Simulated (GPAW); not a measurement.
# Settings that the conductance of a Mn chain with one N atom in line needs, part 2 of 4

Aim: the cheapest settings that leave the conductance of a Mn chain with one N atom in line unchanged.

GPAW 26.7.0; GPAW LCAO, PAW setups; Landauer transmission from Green's functions with principal layers (ASE), zero bias.

So far, conductance (G₀): step 2 (the reference run) 0.527; step 3 (k-points along the lead 22, n lead 2, period 5 Å) 0.187; step 4 (k-points along the lead 15, n lead 3, period 7.5 Å) 0.524.

## (7) Grid spacing: h = 0.3

The real-space grid carries density and potential; a coarse one breaks translation symmetry along the lead and scatters electrons that should pass.

This step: GPAW LCAO, PAW setups; Landauer transmission from Green's functions with principal layers (ASE), zero bias (GPAW 26.7.0).

File run.py:

```python
import json
import numpy as np
from ase import Atoms
from ase.transport.calculators import TransportCalculator
from gpaw import GPAW, FermiDirac
from gpaw.lcao.tools import get_lcao_hamiltonian
from scipy.linalg import eigh

# The junction with lead layers at both ends, along the third cell vector
device = Atoms(
    ['Mn', 'Mn', 'Mn', 'Mn', 'Mn', 'Mn', 'N', 'Mn', 'Mn', 'Mn', 'Mn', 'Mn', 'Mn'],
    positions=[
        [4.50000, 4.50000, 1.25000],
        [4.50000, 4.50000, 3.75000],
        [4.50000, 4.50000, 6.25000],
        [4.50000, 4.50000, 8.75000],
        [4.50000, 4.50000, 11.25000],
        [4.50000, 4.50000, 13.75000],
        [4.50000, 4.50000, 15.52590],
        [4.50000, 4.50000, 17.30180],
        [4.50000, 4.50000, 19.80180],
        [4.50000, 4.50000, 22.30180],
        [4.50000, 4.50000, 24.80180],
        [4.50000, 4.50000, 27.30180],
        [4.50000, 4.50000, 29.80180]],
    cell=[[9.0, 0.0, 0.0], [0.0, 9.0, 0.0], [0.0, 0.0, 31.0518]],
    pbc=True,
    magmoms=[4.0, 4.0, 4.0, 4.0, 4.0, 4.0, 0.0, 4.0, 4.0, 4.0, 4.0, 4.0, 4.0])

# One principal layer of the lead: the first 4 atoms of the device
lead = Atoms(
    ['Mn', 'Mn', 'Mn', 'Mn'],
    positions=[
        [4.50000, 4.50000, 1.25000],
        [4.50000, 4.50000, 3.75000],
        [4.50000, 4.50000, 6.25000],
        [4.50000, 4.50000, 8.75000]],
    cell=[[9.0, 0.0, 0.0], [0.0, 9.0, 0.0], [0.0, 0.0, 10.0]],
    pbc=True,
    magmoms=[4.0, 4.0, 4.0, 4.0])

settings = dict(mode='lcao', basis='szp(dzp)', xc='PBE', h=0.3,
                occupations=FermiDirac(0.1), maxiter=250,
                mixer=dict(beta=0.05, nmaxold=8, weight=100.0),
                convergence=dict(density=0.0001))
energies = np.arange(-2, 2 + 1e-9, 0.05)
eta = 0.0001
n1, n2 = 1, 1
# k and -k transmit alike, so half of the mesh across the current serves
mesh = [(i, j) for i in range(n1) for j in range(n2) if (i, j) <= (-i % n1, -j % n2)]
weights = np.array([1 if (i, j) == (-i % n1, -j % n2) else 2 for i, j in mesh]) / (n1 * n2)

# [... helper functions left out ...]
fermi_lead = ground_state(lead, (1, 1, 11), 'lead.txt')
fermi_device = ground_state(device, (1, 1, 3), 'device.txt')
# [... loop over the mesh left out, but for ...]
        # Shift the lead onto the potential of the device's first layer
        shift = ((H[:, 0, 0] - H0[:, 0, 0]) / S0[0, 0]).real.mean()
# [...]
kT = 8.617333e-5 * 300
bias = [0.1, 0.2, 0.5, 1.0, 1.5, 2.0]
# [... integrals and printing left out ...]
```

Command:

```
$ OMP_NUM_THREADS=1 OPENBLAS_NUM_THREADS=1 python run.py
```

Log:

```text
basis functions: device 201, principal layer 64
Fermi level: lead -1.8990 eV, device -2.1352 eV; lead shifted by -0.0086 eV
largest coupling past the next layer 2.52e-07 eV, largest misfit of the first layer 0.099 eV
  E-E_F (eV)   T up        T down      [channel counts left out]
    -2.000    6.5092e-01  1.0630e-01
    -1.950    4.9937e-01  1.0751e-01
    -1.900    3.7468e-01  1.0860e-01
    -1.850    2.4509e-01  1.0963e-01
    -1.800    1.3243e-01  1.1060e-01
    -1.750    1.4285e-01  1.1153e-01
    -1.700    1.9543e-01  1.1241e-01
    -1.650    2.5932e-01  1.1326e-01
    -1.600    3.3392e-01  1.1403e-01
    -1.550    4.1690e-01  1.1472e-01
    -1.500    5.0460e-01  1.1529e-01
    -1.450    5.9265e-01  1.1571e-01
    -1.400    6.7674e-01  1.1594e-01
    -1.350    7.5328e-01  1.1596e-01
    -1.300    8.1984e-01  1.1574e-01
    -1.250    8.7522e-01  1.1524e-01
[...]
1.650    7.6253e-01  9.8620e-01
     1.700    7.7380e-01  9.9778e-01
     1.750    7.8479e-01  9.9046e-01
     1.800    7.9552e-01  9.7396e-01
     1.850    8.0596e-01  9.5521e-01
     1.900    8.1608e-01  9.3757e-01
     1.950    8.2582e-01  9.2208e-01
     2.000    8.3510e-01  9.0839e-01
conductance at 300 K: 0.50344 G0 a cell; thermopower -17.87 uV/K
current from the zero-bias T(E) at 0.1 V: 4.1524 uA
current from the zero-bias T(E) at 0.2 V: 9.5586 uA
current from the zero-bias T(E) at 0.5 V: 30.073 uA
current from the zero-bias T(E) at 1.0 V: 66.219 uA
current from the zero-bias T(E) at 1.5 V: 107.42 uA
current from the zero-bias T(E) at 2.0 V: 147.24 uA
```

Elapsed: 78 s, on 1 thread of Arm Neoverse V1, shared host; peak memory 0.49 GiB.

Numbers from this step:

- conductance: 0.5034 G₀
- largest coupling past the next principal layer: 2.52e-7 eV
- largest misfit of the first principal layer: 0.09892 eV
- shift that aligns the lead: -0.008615 eV
- basis functions of a principal layer: 64
- transmission at the Fermi level, spin up: 0.6861
- transmission at the Fermi level, spin down: 0.09134

Each spin. Transmission, zone mean against energy, zero at the Fermi level:

| energy (eV) | T, spin up | T, spin down |
| --- | --- | --- |
| -2.00 | 0.651 | 0.106 |
| -1.90 | 0.375 | 0.109 |
| -1.80 | 0.132 | 0.111 |
| -1.70 | 0.195 | 0.112 |
| -1.55 | 0.417 | 0.115 |
| -1.45 | 0.593 | 0.116 |
| -1.35 | 0.753 | 0.116 |
| -1.25 | 0.875 | 0.115 |
| -1.15 | 0.952 | 0.113 |
| -1.05 | 0.990 | 0.110 |
| -0.95 | 0.999 | 0.105 |
| -0.90 | 0.994 | 0.103 |
| -0.80 | 0.974 | 0.0963 |
| -0.70 | 0.942 | 0.0888 |
| -0.60 | 0.905 | 0.0806 |
| -0.50 | 0.864 | 0.0720 |
| -0.40 | 0.824 | 0.0631 |
| -0.25 | 0.767 | 0.0496 |
| -0.15 | 0.733 | 0.134 |
| -0.05 | 0.701 | 0.551 |
| 0.00 | 0.686 | 0.0913 |
| 0.05 | 0.672 | 0.162 |
| 0.15 | 0.673 | 2.10 |
| 0.25 | 0.746 | 1.99 |
| 0.40 | 0.808 | 2.06 |
| 0.50 | 0.834 | 2.20 |
| 0.60 | 0.853 | 2.37 |
| 0.70 | 0.865 | 2.52 |
| 0.75 | 0.868 | 2.58 |
| 0.80 | 0.868 | 2.65 |
| 0.90 | 0.858 | 2.90 |
| 1.05 | 0.807 | 1.00 |
| 1.15 | 0.741 | 1.03 |
| 1.25 | 0.653 | 1.06 |
| 1.35 | 0.685 | 1.03 |
| 1.45 | 0.714 | 0.893 |
| 1.55 | 0.739 | 0.337 |
| 1.70 | 0.774 | 0.998 |
| 1.80 | 0.796 | 0.974 |
| 1.90 | 0.816 | 0.938 |
| 2.00 | 0.835 | 0.908 |

Not self-consistent under bias; the bias window is split evenly. Table of current through one cell, from the zero-bias transmission by bias:

```csv
bias (V),"current through one cell, from the zero-bias transmission (μA)"
0.100,4.15
0.200,9.56
0.500,30.1
1.000,66.2
1.500,107
2.000,147
```

Site moment by atom:

```csv
atom,site moment (μB)
Mn1,4.14
Mn2,4.13
Mn3,4.14
Mn4,4.15
Mn5,4.25
Mn6,4.05
N7,-0.04
Mn8,4.05
Mn9,4.25
Mn10,4.15
Mn11,4.14
Mn12,4.13
Mn13,4.14
```

The conductance, 0.503 G₀, lies 4.4 % below that of the base run.

## (8) Varying the grid spacing

Edit run.py of step 7 so:

```diff
@@ -41,3 +41,3 @@
 
-settings = dict(mode='lcao', basis='szp(dzp)', xc='PBE', h=0.3,
+settings = dict(mode='lcao', basis='szp(dzp)', xc='PBE', h=0.26,
                 occupations=FermiDirac(0.1), maxiter=250,
```

Log:

```text
basis functions: device 201, principal layer 64
Fermi level: lead -1.8995 eV, device -2.1306 eV; lead shifted by -0.0078 eV
largest coupling past the next layer 2.51e-07 eV, largest misfit of the first layer 0.094 eV
  E-E_F (eV)   T up        T down      [channel counts left out]
    -2.000    6.5955e-01  1.2555e-01
    -1.950    4.9884e-01  1.2659e-01
    -1.900    3.6435e-01  1.2750e-01
    -1.850    2.1511e-01  1.2832e-01
    -1.800    1.3241e-01  1.2908e-01
    -1.750    1.2983e-01  1.2979e-01
    -1.700    1.7548e-01  1.3044e-01
    -1.650    2.3055e-01  1.3103e-01
    -1.600    2.9468e-01  1.3154e-01
    -1.550    3.6630e-01  1.3195e-01
    -1.500    4.4292e-01  1.3221e-01
    -1.450    5.2149e-01  1.3231e-01
    -1.400    5.9886e-01  1.3219e-01
    -1.350    6.7222e-01  1.3184e-01
    -1.300    7.3942e-01  1.3121e-01
    -1.250    7.9902e-01  1.3028e-01
[...]
1.650    6.9692e-01  9.9587e-01
     1.700    7.0635e-01  9.9522e-01
     1.750    7.1542e-01  9.8084e-01
     1.800    7.2412e-01  9.6002e-01
     1.850    7.3244e-01  9.3804e-01
     1.900    7.4034e-01  9.1744e-01
     1.950    7.4775e-01  8.9886e-01
     2.000    7.5464e-01  8.8177e-01
conductance at 300 K: 0.53166 G0 a cell; thermopower -21.51 uV/K
current from the zero-bias T(E) at 0.1 V: 4.3669 uA
current from the zero-bias T(E) at 0.2 V: 10.015 uA
current from the zero-bias T(E) at 0.5 V: 31.164 uA
current from the zero-bias T(E) at 1.0 V: 67.872 uA
current from the zero-bias T(E) at 1.5 V: 109.44 uA
current from the zero-bias T(E) at 2.0 V: 149.5 uA
```

It took 1.9 min on 1 thread; peak memory 0.78 GiB.

This step gave:

| Item | Value |
| --- | --- |
| conductance | 0.5317 G₀ |
| largest coupling past the next principal layer | 2.51e-7 eV |
| largest misfit of the first principal layer | 0.09405 eV |
| shift that aligns the lead | -0.007815 eV |
| transmission at the Fermi level, spin up | 0.7672 |
| transmission at the Fermi level, spin down | 0.1023 |

Each spin. Transmission, zone mean against energy, zero at the Fermi level:

| energy (eV) | T, spin up | T, spin down |
| --- | --- | --- |
| -2.00 | 0.660 | 0.126 |
| -1.85 | 0.215 | 0.128 |
| -1.70 | 0.175 | 0.130 |
| -1.60 | 0.295 | 0.132 |
| -1.45 | 0.521 | 0.132 |
| -1.30 | 0.739 | 0.131 |
| -1.15 | 0.893 | 0.127 |
| -1.05 | 0.955 | 0.123 |
| -0.90 | 0.996 | 0.114 |
| -0.85 | 0.999 | 0.110 |
| -0.75 | 0.992 | 0.102 |
| -0.60 | 0.961 | 0.0885 |
| -0.50 | 0.930 | 0.0787 |
| -0.35 | 0.880 | 0.0636 |
| -0.20 | 0.829 | 0.0782 |
| -0.05 | 0.782 | 0.371 |
| 0.00 | 0.767 | 0.102 |
| 0.05 | 0.753 | 0.179 |
| 0.20 | 0.787 | 1.98 |
| 0.35 | 0.857 | 1.91 |
| 0.50 | 0.894 | 2.12 |
| 0.60 | 0.910 | 2.28 |
| 0.70 | 0.916 | 2.46 |
| 0.75 | 0.916 | 2.53 |
| 0.90 | 0.891 | 2.88 |
| 1.05 | 0.818 | 1.00 |
| 1.15 | 0.730 | 1.03 |
| 1.30 | 0.617 | 1.20 |
| 1.45 | 0.655 | 0.875 |
| 1.60 | 0.687 | 0.994 |
| 1.70 | 0.706 | 0.995 |
| 1.85 | 0.732 | 0.938 |
| 2.00 | 0.755 | 0.882 |

Not self-consistent under bias; the bias window is split evenly. Table of current through one cell, from the zero-bias transmission by bias:

```csv
bias (V),"current through one cell, from the zero-bias transmission (μA)"
0.100,4.37
0.200,10.0
0.500,31.2
1.000,67.9
1.500,109
2.000,150
```

The conductance, 0.532 G₀, lies 1.0 % above that of the base run.

## (9) Varying the grid spacing

Edit run.py of step 8 so:

```diff
@@ -41,3 +41,3 @@
 
-settings = dict(mode='lcao', basis='szp(dzp)', xc='PBE', h=0.26,
+settings = dict(mode='lcao', basis='szp(dzp)', xc='PBE', h=0.22,
                 occupations=FermiDirac(0.1), maxiter=250,
```

Log:

```text
basis functions: device 201, principal layer 64
Fermi level: lead -1.8997 eV, device -2.1307 eV; lead shifted by -0.0084 eV
largest coupling past the next layer 2.50e-07 eV, largest misfit of the first layer 0.095 eV
  E-E_F (eV)   T up        T down      [channel counts left out]
    -2.000    6.6531e-01  1.2724e-01
    -1.950    5.0077e-01  1.2829e-01
    -1.900    3.6115e-01  1.2921e-01
[...]
1.950    7.4826e-01  8.9825e-01
     2.000    7.5529e-01  8.8236e-01
conductance at 300 K: 0.52949 G0 a cell; thermopower -23.62 uV/K
current from the zero-bias T(E) at 0.1 V: 4.3511 uA
current from the zero-bias T(E) at 0.2 V: 10.013 uA
current from the zero-bias T(E) at 0.5 V: 31.362 uA
current from the zero-bias T(E) at 1.0 V: 68.268 uA
current from the zero-bias T(E) at 1.5 V: 110.01 uA
current from the zero-bias T(E) at 2.0 V: 150.2 uA
```

Run time: 2.5 min. Hardware: 1 thread; peak memory 1.1 GiB.

The conductance, 0.529 G₀, lies 0.5 % above that of the base run.

## (10) Varying the grid spacing

Edit run.py of step 9 so:

```diff
@@ -41,3 +41,3 @@
 
-settings = dict(mode='lcao', basis='szp(dzp)', xc='PBE', h=0.22,
+settings = dict(mode='lcao', basis='szp(dzp)', xc='PBE', h=0.16,
                 occupations=FermiDirac(0.1), maxiter=250,
```

Log:

```text
basis functions: device 201, principal layer 64
Fermi level: lead -1.8999 eV, device -2.1303 eV; lead shifted by -0.0079 eV
largest coupling past the next layer 2.49e-07 eV, largest misfit of the first layer 0.095 eV
  E-E_F (eV)   T up        T down      [channel counts left out]
    -2.000    6.7557e-01  1.2677e-01
    -1.950    5.1035e-01  1.2782e-01
    -1.900    3.6446e-01  1.2876e-01
[...]
1.950    7.4693e-01  8.9735e-01
     2.000    7.5385e-01  8.8171e-01
conductance at 300 K: 0.52504 G0 a cell; thermopower -24.7 uV/K
current from the zero-bias T(E) at 0.1 V: 4.3158 uA
current from the zero-bias T(E) at 0.2 V: 9.9523 uA
current from the zero-bias T(E) at 0.5 V: 31.309 uA
current from the zero-bias T(E) at 1.0 V: 68.251 uA
current from the zero-bias T(E) at 1.5 V: 110.01 uA
current from the zero-bias T(E) at 2.0 V: 150.19 uA
```

It took 5.1 min on 1 thread; peak memory 2.6 GiB.

Each spin. Table of transmission, zone mean by energy, zero at the Fermi level:

```
energy (eV)  T, spin up  T, spin down
      -2.00       0.676         0.127
      -1.90       0.364         0.129
      -1.80       0.137         0.130
      -1.70       0.174         0.132
      -1.55       0.362         0.133
      -1.45       0.516         0.134
      -1.35       0.666         0.133
      -1.25       0.793         0.132
      -1.15       0.888         0.129
      -1.05       0.951         0.125
      -0.90       0.995         0.115
      -0.85       0.999         0.112
      -0.80       0.998         0.108
      -0.70       0.986        0.0989
      -0.60       0.963        0.0894
      -0.50       0.934        0.0795
      -0.40       0.901        0.0694
      -0.25       0.851        0.0538
      -0.15       0.818         0.173
      -0.05       0.787         0.268
       0.00       0.773         0.104
       0.05       0.759         0.181
       0.15       0.755          2.09
       0.25       0.821          1.91
       0.40       0.877          1.99
       0.50       0.900          2.13
       0.60       0.916          2.29
       0.70       0.923          2.47
       0.80       0.919          2.62
       0.90       0.899          2.87
       1.05       0.825          1.00
       1.15       0.735          1.03
       1.25       0.602          1.04
       1.35       0.630          1.04
       1.45       0.654         0.872
       1.55       0.676        0.0765
       1.70       0.705         0.992
       1.80       0.723         0.954
       1.90       0.739         0.914
       2.00       0.754         0.882
```

The conductance, 0.525 G₀, lies 0.3 % below that of the base run.

## (11) Grid spacing: h = 0.14

Edit run.py of step 10 so:

```diff
@@ -41,3 +41,3 @@
 
-settings = dict(mode='lcao', basis='szp(dzp)', xc='PBE', h=0.16,
+settings = dict(mode='lcao', basis='szp(dzp)', xc='PBE', h=0.14,
                 occupations=FermiDirac(0.1), maxiter=250,
```

Log:

```text
basis functions: device 201, principal layer 64
Fermi level: lead -1.8999 eV, device -2.1307 eV; lead shifted by -0.0102 eV
largest coupling past the next layer 2.50e-07 eV, largest misfit of the first layer 0.097 eV
  E-E_F (eV)   T up        T down      [channel counts left out]
    -2.000    6.6185e-01  1.2691e-01
    -1.950    5.0272e-01  1.2794e-01
    -1.900    3.6367e-01  1.2884e-01
[...]
1.950    7.4470e-01  8.9784e-01
     2.000    7.5175e-01  8.8340e-01
conductance at 300 K: 0.52578 G0 a cell; thermopower -25.09 uV/K
current from the zero-bias T(E) at 0.1 V: 4.3235 uA
current from the zero-bias T(E) at 0.2 V: 9.9775 uA
current from the zero-bias T(E) at 0.5 V: 31.314 uA
current from the zero-bias T(E) at 1.0 V: 68.167 uA
current from the zero-bias T(E) at 1.5 V: 109.88 uA
current from the zero-bias T(E) at 2.0 V: 150.07 uA
```

The job ended after 7.5 min (1 thread; peak memory 3.8 GiB).

Each spin. The transmission, zone mean by energy, zero at the Fermi level:

```csv
energy (eV),"T, spin up","T, spin down"
-2.000,0.662,0.127
-1.800,0.139,0.130
-1.600,0.293,0.133
-1.400,0.594,0.133
-1.200,0.845,0.130
-1.000,0.972,0.122
-0.850,0.999,0.112
-0.800,0.998,0.108
-0.600,0.964,0.0894
-0.400,0.902,0.0694
-0.200,0.835,0.0882
0.000,0.773,0.106
0.200,0.790,1.99
0.400,0.876,1.98
0.600,0.917,2.29
0.700,0.923,2.46
0.800,0.918,2.62
0.900,0.898,2.87
1.000,0.857,0.981
1.200,0.674,1.03
1.400,0.644,0.940
1.600,0.686,0.995
1.650,0.696,0.997
1.800,0.721,0.952
2.000,0.752,0.883
```

The conductance equals that of the base run to 0.2 %.

## (12) Convergence in the grid spacing

The runs and the base run on one axis.

This step: convergence of the conductance (GPAW 26.7.0).

The conductance by grid spacing:

```csv
grid spacing (Å),conductance (G₀)
0.1400,0.526
0.1600,0.525
0.1800,0.527
0.2200,0.529
0.2600,0.532
0.3000,0.503
```

## (13) Varying the broadening: eta = 1e-06

The broadening keeps the Green's functions finite; too large a value absorbs electrons where channels are open and leaks them where none are.

This step: GPAW LCAO, PAW setups; Landauer transmission from Green's functions with principal layers (ASE), zero bias (GPAW 26.7.0).

Edit run.py of step 11 so:

```diff
@@ -41,3 +41,3 @@
 
-settings = dict(mode='lcao', basis='szp(dzp)', xc='PBE', h=0.14,
+settings = dict(mode='lcao', basis='szp(dzp)', xc='PBE', h=0.18,
                 occupations=FermiDirac(0.1), maxiter=250,
@@ -46,3 +46,3 @@
 energies = np.arange(-2, 2 + 1e-9, 0.05)
-eta = 0.0001
+eta = 1e-06
 n1, n2 = 1, 1
```

Log:

```text
basis functions: device 201, principal layer 64
Fermi level: lead -1.8998 eV, device -2.1307 eV; lead shifted by -0.0085 eV
largest coupling past the next layer 2.49e-07 eV, largest misfit of the first layer 0.095 eV
  E-E_F (eV)   T up        T down      [channel counts left out]
    -2.000    6.7059e-01  1.2721e-01
    -1.950    5.0388e-01  1.2827e-01
    -1.900    3.6094e-01  1.2919e-01
    -1.850    1.9550e-01  1.3001e-01
    -1.800    1.3890e-01  1.3077e-01
    -1.750    1.2750e-01  1.3148e-01
    -1.700    1.7265e-01  1.3214e-01
    -1.650    2.2702e-01  1.3274e-01
    -1.600    2.9038e-01  1.3325e-01
    -1.550    3.6121e-01  1.3366e-01
    -1.500    4.3711e-01  1.3393e-01
    -1.450    5.1509e-01  1.3404e-01
    -1.400    5.9208e-01  1.3393e-01
    -1.350    6.6532e-01  1.3358e-01
    -1.300    7.3264e-01  1.3295e-01
    -1.250    7.9262e-01  1.3202e-01
[...]
1.650    6.9723e-01  9.9994e-01
     1.700    7.0634e-01  9.9337e-01
     1.750    7.1514e-01  9.7578e-01
     1.800    7.2364e-01  9.5445e-01
     1.850    7.3184e-01  9.3365e-01
     1.900    7.3971e-01  9.1501e-01
     1.950    7.4719e-01  8.9854e-01
     2.000    7.5423e-01  8.8334e-01
conductance at 300 K: 0.52773 G0 a cell; thermopower -24.72 uV/K
current from the zero-bias T(E) at 0.1 V: 4.3392 uA
current from the zero-bias T(E) at 0.2 V: 10.009 uA
current from the zero-bias T(E) at 0.5 V: 31.428 uA
current from the zero-bias T(E) at 1.0 V: 68.412 uA
current from the zero-bias T(E) at 1.5 V: 110.24 uA
current from the zero-bias T(E) at 2.0 V: 150.53 uA
```

Elapsed: 4.4 min, on 1 thread; peak memory 2 GiB.

This step gave:

```
conductance                                    : 0.5277 G₀
largest coupling past the next principal layer : 2.49e-7 eV
largest misfit of the first principal layer    : 0.09524 eV
shift that aligns the lead                     : -0.008542 eV
transmission at the Fermi level, spin up       : 0.7745
transmission at the Fermi level, spin down     : 0.1053
```

Each spin. Table of transmission, zone mean by energy, zero at the Fermi level:

| energy (eV) | T, spin up | T, spin down |
| --- | --- | --- |
| -2.000 | 0.671 | 0.127 |
| -1.800 | 0.139 | 0.131 |
| -1.600 | 0.290 | 0.133 |
| -1.400 | 0.592 | 0.134 |
| -1.200 | 0.845 | 0.131 |
| -1.000 | 0.972 | 0.122 |
| -0.850 | 1.000 | 0.112 |
| -0.800 | 0.999 | 0.108 |
| -0.600 | 0.965 | 0.0896 |
| -0.400 | 0.903 | 0.0695 |
| -0.200 | 0.836 | 0.0881 |
| 0.000 | 0.775 | 0.105 |
| 0.200 | 0.793 | 2.00 |
| 0.400 | 0.879 | 1.99 |
| 0.600 | 0.918 | 2.29 |
| 0.700 | 0.925 | 2.48 |
| 0.800 | 0.920 | 2.63 |
| 0.900 | 0.900 | 2.89 |
| 1.000 | 0.858 | 0.983 |
| 1.200 | 0.676 | 1.03 |
| 1.400 | 0.645 | 0.943 |
| 1.600 | 0.688 | 1.000 |
| 1.650 | 0.697 | 1.000 |
| 1.800 | 0.724 | 0.954 |
| 2.000 | 0.754 | 0.883 |

Not self-consistent under bias; the bias window is split evenly. Current through one cell, from the zero-bias transmission against bias:

| bias (V) | current through one cell, from the zero-bias transmission (μA) |
| --- | --- |
| 0.100 | 4.34 |
| 0.200 | 10.0 |
| 0.500 | 31.4 |
| 1.000 | 68.4 |
| 1.500 | 110 |
| 2.000 | 151 |

The conductance, 0.528 G₀, lies 0.2 % above that of the base run.

[end of part 2 of 4]

[Logs are printed without paths, hosts, clocks, repeated set-up lines and the standing remarks that a program may print on its own settings, such as how far it seeks lower states.]

[Hosts, paths, dates, database ids (printed as entryN), source tags and the programs' standing remarks are cut or masked in the printed files.]
